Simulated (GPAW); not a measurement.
Entries from a set of simulations; values are calculated unless marked as measured.

**An Al chain with one Au atom in line: converging a transmission**

The cell holds 13 atoms: 12 Al and 1 Au. Its edges and angles: a = 9.000 Å, b = 9.000 Å, c = 31.233 Å, α = 90.0°, β = 90.0°, γ = 90.0°. Regions: left lead, 6 atoms (6 Al); channel, 1 atom (1 Au); right lead, 6 atoms (6 Al). Vacuum lies along a and b. The structure is stacked along c, and the current runs across the ab planes.

| Quantity | Value |
| --- | --- |
| method | GPAW LCAO, PAW setups; Landauer transmission from Green's functions with principal layers (ASE), zero bias (and 1 further level or step) |
| program | GPAW 26.7.0 |
| settings of one run | szp(dzp) basis, PBE, grid spacing 0.2 Å, smearing width 0.1 eV, energies (-2, 2, 0.05) eV, broadening 0.0001 eV, 1×1×3 SCF mesh, 12 k-points along the leads, period 9.6 Å, temperature 77 K, bias (0.1, 0.2, 0.5, 1, 1.5, 2) V |
| cost | 19 runs, 12 min in all on 2 threads of Arm Neoverse V2, shared host (the runs of this entry) |
| notes | The geometry was built from estimated bond lengths and not relaxed, so the numbers describe this model structure. The run had no spin polarisation, so a magnetic state, which chains and small molecules with open shells often have, wasn’t tested. Spin-orbit coupling is left out, which matters for the heavy atoms here. The currents use the zero-bias T(E) throughout, which holds only while the bias is small against the distance to the nearest feature. |
| conductance at the base settings | 0.658 G₀ |
| range over the width of the vacuum box (5 to 13 Å) | 0.641 to 0.852 G₀ |
| range over the energy step (0.0125 to 0.2 eV) | 0.647 to 0.660 G₀ |
| range over the grid spacing (0.14 to 0.3 Å) | 0.657 to 0.658 G₀ |
| range over the smearing (0.01 to 0.4 eV) | 0.329 to 0.872 G₀ |

At the base settings the conductance, averaged at 77 K, is 0.658 G₀. In the width of the vacuum box, 9 Å already gives the conductance within 3 % of the finest value tried; currents at finite bias may need more.

[Hosts, paths, dates, database ids (printed as entryN), source tags and the programs' standing remarks are cut or masked in the printed files.]
